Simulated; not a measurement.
# A defect in a wire: (2,2) C nanotube, F placed on top of one C

What does the defect do to the conductance?

Program: an electronic-structure code. Level of theory: DFT PBE, plane waves, PAW; relaxation of a wire's period, in the first sound run; inputs show where later runs differ. Results are calculated unless marked as measured.

Report form: the programs' logs are mostly left out.

**1. Starting point**

The cell holds 8 atoms: 8 C. Its edges and angles: a = 9.512 Å, b = 9.512 Å, c = 2.460 Å, α = 90.0°, β = 90.0°, γ = 90.0°. Vacuum lies along a and b. The structure's axis is c.

Coordinates:

```cif
data_structure
_symmetry_space_group_name_H-M 'P 1'
_symmetry_Int_Tables_number 1
_cell_length_a 9.5120
_cell_length_b 9.5120
_cell_length_c 2.4595
_cell_angle_alpha 90.000
_cell_angle_beta 90.000
_cell_angle_gamma 90.000
_cell_volume 222.53
loop_
_atom_site_label
_atom_site_type_symbol
_atom_site_fract_x
_atom_site_fract_y
_atom_site_fract_z
_atom_site_occupancy
C1 C 0.57128 0.62346 0.00000 1
C2 C 0.64256 0.50000 0.00000 1
C3 C 0.37654 0.57128 0.50000 1
C4 C 0.50000 0.64256 0.50000 1
C5 C 0.50000 0.35744 0.50000 1
C6 C 0.62346 0.42872 0.50000 1
C7 C 0.35744 0.50000 0.00000 1
C8 C 0.42872 0.37654 0.00000 1
```

**2. The relaxed wire**

Band widths follow the bond lengths, so the wire is relaxed first. The atoms and the third cell vector are free; the box across stays fixed as vacuum. A Fermi-Dirac smearing is set since the result may be a metal. The pressure printed is a third of the stress's trace over the whole box, vacuum included; only the stress along the axis is relaxed.

File input.yaml:

```yaml
crystal:
  lattice:
    - [9.512, 0.0, 0.0]
    - [0.0, 9.512, 0.0]
    - [0.0, 0.0, 2.4595121467]
  atoms:
    - { symbol: C, position: [0.571278403, 0.623457807, 0.0] }
    - { symbol: C, position: [0.642556795, 0.500000012, 0.0] }
    - { symbol: C, position: [0.376542217, 0.571278403, 0.5] }
    - { symbol: C, position: [0.500000012, 0.642556795, 0.5] }
    - { symbol: C, position: [0.500000012, 0.35744323, 0.5] }
    - { symbol: C, position: [0.623457807, 0.428721621, 0.5] }
    - { symbol: C, position: [0.35744323, 0.500000012, 0.0] }
    - { symbol: C, position: [0.428721621, 0.376542217, 0.0] }
kpoints:
  mp_grid: { grid: [1, 1, 33] }
scf:
  occupations: { method: fermi_dirac, width: 0.05 }
hamiltonian:
  xc: pbe
relax:
  cell: { fix: [a, b, alpha, beta, gamma] }
  max_steps: 60
```

The run is started by

```
dft run input.yaml --threads 8 --pin off --max-ram 16384MiB --backend cpu --events-out ev --progress --plain --runs-dir out
```

Run time: 29 s. Hardware: 8 threads of Arm Neoverse V2, shared host; peak memory 0.65 GiB; 3.2 min of CPU time.

Relaxation path (22 of 38):

```
step  energy less that of the first step (eV)  largest force component (eV/Å)  pressure (GPa)  volume (Å³)
   1                                   0.0000                          2.1842           11.26       222.53
   3                                  -0.9882                          0.2639            0.54       231.64
   5                                  -0.9963                          0.0970           -0.10       234.06
   6                                  -0.9991                          0.0163           -0.04       233.39
   8                                  -1.0000                          0.0105           -0.03       233.34
  10                                  -1.0008                          0.0352            0.09       233.18
  12                                  -1.0014                          0.0137           -0.03       233.44
  13                                  -1.0021                          0.0408           -0.18       233.45
  15                                  -1.0030                          0.0357           -0.14       233.33
  17                                  -1.0045                          0.0459           -0.18       233.32
  19                                  -1.0052                          0.0396            0.03       233.40
  20                                  -1.0057                          0.0581           -0.26       233.34
  22                                  -1.0062                          0.0125           -0.06       233.35
  24                                  -0.9949                          0.3431            0.77       232.59
  26                                  -1.0066                          0.0138           -0.05       233.33
  27                                  -1.0063                          0.0685           -0.28       233.31
  29                                  -1.0064                          0.0619           -0.28       233.45
  31                                  -1.0070                          0.0269           -0.14       233.40
  33                                  -1.0072                          0.0014           -0.04       233.37
 34*                                  -1.0249                          0.0071            0.08       233.37
  36                                  -1.0247                          0.0117            0.01       233.71
 38*                                  -1.0251                          0.0036           -0.01       233.65
```

Relaxation steps marked * repeat the geometry before them on a plane-wave basis chosen anew for their cell, so energy and pressure can jump there. Other such steps can lie between the rows shown. Relaxation steps 9, 11, 23, 24, 27, 29 were tried and not accepted.

The run keeps the 8 symmetry operations that it works with, so distortions that break them were not tested.

```
cell as run  before  after  change
      c (Å)   2.460  2.582  +5.0 %
```

The atoms that moved most (Å, along periodic axes as changes of fractional coordinates times the final cell, across vacuum about the mean position):

```
atom      dx      dy     dz  length
  C3   0.394   0.494  0.000   0.632
  C1   0.494  -0.394  0.000   0.632
  C8  -0.494   0.394  0.000   0.632
  C6  -0.394  -0.494  0.000   0.632
  C4   0.600  -0.081  0.000   0.606
  C7   0.081   0.600  0.000   0.606
  C2  -0.081  -0.600  0.000   0.606
  C5  -0.600   0.081  0.000   0.606
```

This step gave:

```
energy at zero smearing    : -1998.9429 eV
cell length along the wire : 2.582 Å
```

The cell's length comes to 2.582 Å with spin left out.

**3. The perfect wire**

This step: DFT PBE, plane waves, PAW; channels and complex bands of a perfect wire.

At the relaxed period the Bloch states of the perfect wire are found at each energy: those that move forward count the open channels, and those that decay describe how a disturbance dies away inside the wire itself. An energy step of 0.05 eV is too coarse for the program's thermal average, and saves time.

File input.yaml:

```yaml
crystal:
  lattice:
    - [9.512, 0.0, 0.0]
    - [0.0, 9.512, 0.0]
    - [0.0, 0.0, 2.5823564504]
  atoms:
    - { symbol: C, position: [0.623207161, 0.582076958, 0.0] }
    - { symbol: C, position: [0.634051142, 0.436873265, 0.0] }
    - { symbol: C, position: [0.417923042, 0.623207161, 0.5] }
    - { symbol: C, position: [0.563126735, 0.634051142, 0.5] }
    - { symbol: C, position: [0.436873265, 0.365948858, 0.5] }
    - { symbol: C, position: [0.582076958, 0.376792839, 0.5] }
    - { symbol: C, position: [0.365948858, 0.563126735, 0.0] }
    - { symbol: C, position: [0.376792839, 0.417923042, 0.0] }
kpoints:
  mp_grid: { grid: [1, 1, 31] }
scf:
  occupations: { method: fermi_dirac, width: 0.05 }
hamiltonian:
  xc: pbe
output:
  transmission:
    e_range: [-1.5, 1.5]
    de: 0.05
    kmesh: [1, 1]
    reduced_basis: true
    leads: [[0, 0]]
basis:
  ecutwfc: "340 eV"
```

It took 67 s on 8 threads; peak memory 4.4 GiB.

This step gave:

```yaml
energy_at_zero_smearing: -1998.6583 eV
channels_at_the_energy_nearest_the_fermi_level_one_spin: 2
band_gap: 0 eV
```

Open channels of the lead, one spin against energy, zero at the Fermi level:

```
energy (eV)  open channels of the lead, one spin
      -1.50                                    1
      -1.40                                    1
      -1.35                                    1
      -1.25                                    1
      -1.20                                    1
      -1.10                                    1
      -1.00                                    1
      -0.95                                    1
      -0.85                                    1
      -0.75                                    1
      -0.70                                    1
      -0.60                                    1
      -0.55                                    1
      -0.45                                    1
      -0.35                                    1
      -0.30                                    2
      -0.20                                    2
      -0.10                                    2
      -0.05                                    2
       0.00                                    2
       0.05                                    2
       0.10                                    2
       0.20                                    2
       0.30                                    2
       0.35                                    2
       0.45                                    2
       0.55                                    2
       0.60                                    2
       0.70                                    2
       0.75                                    3
       0.85                                    3
       0.95                                    3
       1.00                                    3
       1.10                                    3
       1.20                                    3
       1.25                                    3
       1.35                                    3
       1.40                                    3
       1.50                                    3
```

The slowest values at each energy, most degenerate partners merged, listed up to 1.5 1/Å. Im kz of the slowest decaying states against energy, zero at the Fermi level:

```
energy (eV)  decay 1 (Å⁻¹)  decay 2 (Å⁻¹)  decay 3 (Å⁻¹)  decay 4 (Å⁻¹)
      -1.50          0.184          0.285          0.306          0.411
      -1.35          0.207          0.296          0.300          0.413
      -1.20          0.220          0.220          0.283          0.314
      -1.05          0.225          0.269          0.327          0.417
      -0.90          0.224          0.251          0.338          0.418
      -0.75          0.217          0.227          0.349          0.419
      -0.60          0.196          0.203          0.359          0.419
      -0.45          0.147          0.183          0.368          0.419
      -0.30          0.154          0.376          0.419          0.672
      -0.15          0.109          0.383          0.419          0.624
       0.00         0.0658          0.390          0.418          0.570
       0.15          0.162          0.396          0.416          0.509
       0.30          0.214          0.401          0.415          0.439
       0.45          0.253          0.352          0.406          0.413
       0.60          0.233          0.286          0.410          0.410
       0.75          0.314          0.407          0.413          0.692
       0.90          0.339          0.404          0.415          0.692
       1.05          0.363          0.400          0.415          0.682
       1.20          0.385          0.395          0.411          0.626
       1.35          0.391          0.400          0.406          0.568
       1.50          0.368          0.385          0.426          0.515
```

At the computed energy nearest the Fermi level there are 2 channels a spin.

**4. Relaxation of the scattering region**

This step: DFT PBE, plane waves, PAW; relaxation of a junction in a wire, ends held.

System of this step: (2,2) C nanotube, F placed on top of one C. The cell holds 73 atoms: 72 C and 1 F. Cell: a = 9.512 Å, b = 9.512 Å, c = 23.241 Å, α = 90.0°, β = 90.0°, γ = 90.0°. Regions: held atoms, 48 atoms (48 C); free atoms, 25 atoms (24 C and 1 F). Vacuum lies along a and b. The structure's axis is c.

25 atoms at the defect are free to relax, while 48 stay where the perfect wire has them, so that the ends still repeat as a lead. The cutoff is set under the files' recommended one to save time.

File input.yaml:

```yaml
crystal:
  lattice:
    - [9.512, 0.0, 0.0]
    - [0.0, 9.512, 0.0]
    - [0.0, 0.0, 23.241208054]
  atoms:
    - { symbol: C, position: [0.623207161, 0.582076958, 0.0] }
    - { symbol: C, position: [0.634051142, 0.436873265, 0.0] }
    - { symbol: C, position: [0.417923042, 0.623207161, 0.055555556] }
    - { symbol: C, position: [0.563126735, 0.634051142, 0.055555556] }
    - { symbol: C, position: [0.436873265, 0.365948858, 0.055555556] }
    - { symbol: C, position: [0.582076958, 0.376792839, 0.055555556] }
    - { symbol: C, position: [0.365948858, 0.563126735, 0.0] }
    - { symbol: C, position: [0.376792839, 0.417923042, 0.0] }
[... 61 atom lines left out ...]
    - { symbol: C, position: [0.582076958, 0.376792839, 0.944444444] }
    - { symbol: C, position: [0.365948858, 0.563126735, 0.888888889] }
    - { symbol: C, position: [0.376792839, 0.417923042, 0.888888889] }
    - { symbol: F, position: [0.226125477, 0.563126747, 0.444444444], spin: 0.4 }
magnetization:
  spin_polarized: true
kpoints:
  mp_grid: { grid: [1, 1, 1] }
scf:
  occupations: { method: fermi_dirac, width: 0.1 }
hamiltonian:
  xc: pbe
relax:
  constraints:
    - { sites: [0, 1, 2, 3, 4, 5, 6, 7, 8, 9, 10, 11, 12, 13, 14, 15, 16, 17, 18, 19, 20, 21, 22, 23, 48, 49, 50, 51, 52, 53, 54, 55, 56, 57, 58, 59, 60, 61, 62, 63, 64, 65, 66, 67, 68, 69, 70, 71] }
  f_tol: 0.07
  max_steps: 30
basis:
  ecutwfc: "340 eV"
```

It took 72 s on 8 threads; peak memory 2.2 GiB.

Step by step:

```
step  energy less that of the first step (eV)  largest force component (eV/Å)
   1                                   0.0000                          6.4890
   2                                  -1.2920                          2.9793
   3                                  -1.7400                          1.1144
   4                                  -1.8599                          0.5423
   5                                  -1.8742                          0.1417
   6                                  -1.8735                          0.2782
   7                                  -1.8758                          0.0320
```

Relaxation step 6 was tried and not accepted.

The atoms that moved most (Å):

```
atom      dx      dy      dz  length
 F73  -0.255   0.454  -0.008   0.521
 C39  -0.242   0.098  -0.006   0.261
 C34   0.092  -0.020  -0.006   0.094
 C40  -0.029  -0.079  -0.006   0.084
 C38   0.062  -0.014  -0.029   0.069
 C30   0.060  -0.013   0.017   0.064
 C37   0.018   0.015  -0.049   0.054
 C29   0.016   0.015   0.036   0.043
```

Numbers from this step:

```
energy at zero smearing : -18796.5222 eV
```

The largest force component on a free atom ends at 0.032 eV/Å, under the limit of 0.07. F ends nearest to C at 1.39 Å.

(Part 1 of 2 ends here.)

[Logs are printed without paths, hosts, clocks, repeated set-up lines and the standing remarks that a program may print on its own settings, such as how far it seeks lower states.]

[Hosts, paths, dates, database ids (printed as entryN), source tags and the programs' standing remarks are cut or masked in the printed files.]
